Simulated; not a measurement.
Records of electronic-structure calculations.

```cif
data_taso
_symmetry_space_group_name_H-M 'P 1'
_symmetry_Int_Tables_number 1
_cell_length_a 3.1341
_cell_length_b 3.1341
_cell_length_c 35.8398
_cell_angle_alpha 90.000
_cell_angle_beta 90.000
_cell_angle_gamma 120.000
_cell_volume 304.88
loop_
_atom_site_label
_atom_site_type_symbol
_atom_site_fract_x
_atom_site_fract_y
_atom_site_fract_z
_atom_site_occupancy
S1 S 0.33333 0.66667 0.46178 1
Ta2 Ta 0.00000 0.00000 0.50824 1
O3 O 0.33333 0.66667 0.53822 1
_calc_subject 'The 2H-TaOS monolayer under a gate'
_calc_method 'plane-wave DFT, PBE-D3(BJ), built-in PAW (and 2 further levels or steps)'
_calc_program 'unnamed code'
_calc_settings_of_one_run 'cutoff 420 eV, 54×54×1 k-mesh, Fermi-Dirac occupations, smearing width 0.02585 eV, collinear spin, 1 layers, stack 2H-TaOS monolayer, gates one, above, added electrons 0, PAW set soft 2, distance from the layer to a gate 6 Å, starting moments 0.02 0.18 0.06 μB'
_calc_cost '12 runs, 32 min in all on 4 threads of Arm Neoverse V1, shared host (the runs of this entry)'
_calc_notes 'The run is spin-polarised, with a total moment of 0.62 μB a cell (absolute 0.62). The program’s warnings: xc potential rough in thin density. Spin-orbit coupling is left out, which matters for the bands of elements this heavy.'
_calc_gap_with_uncharged_gates 'none'
_calc_gate_voltage_at_10x1e13_holes_per_cm2 '-9.91 V'
_calc_gate_voltage_at_10x1e13_electrons_per_cm2 '+9.69 V'
_calc_total_capacitance_near_6p5x1e13_holes_per_cm2 '1.61 µF/cm²'
```

[Logs are printed without paths, hosts, clocks, repeated set-up lines and the standing remarks that a program may print on its own settings, such as how far it seeks lower states.]

[Hosts, paths, dates, database ids (printed as entryN), source tags and the programs' standing remarks are cut or masked in the printed files.]

[Maps of the electrostatic potential energy from the program leave out the sawtooth potential of an applied field or a dipole correction, so their vacuum need not be flat; planar profiles and work functions include it.]
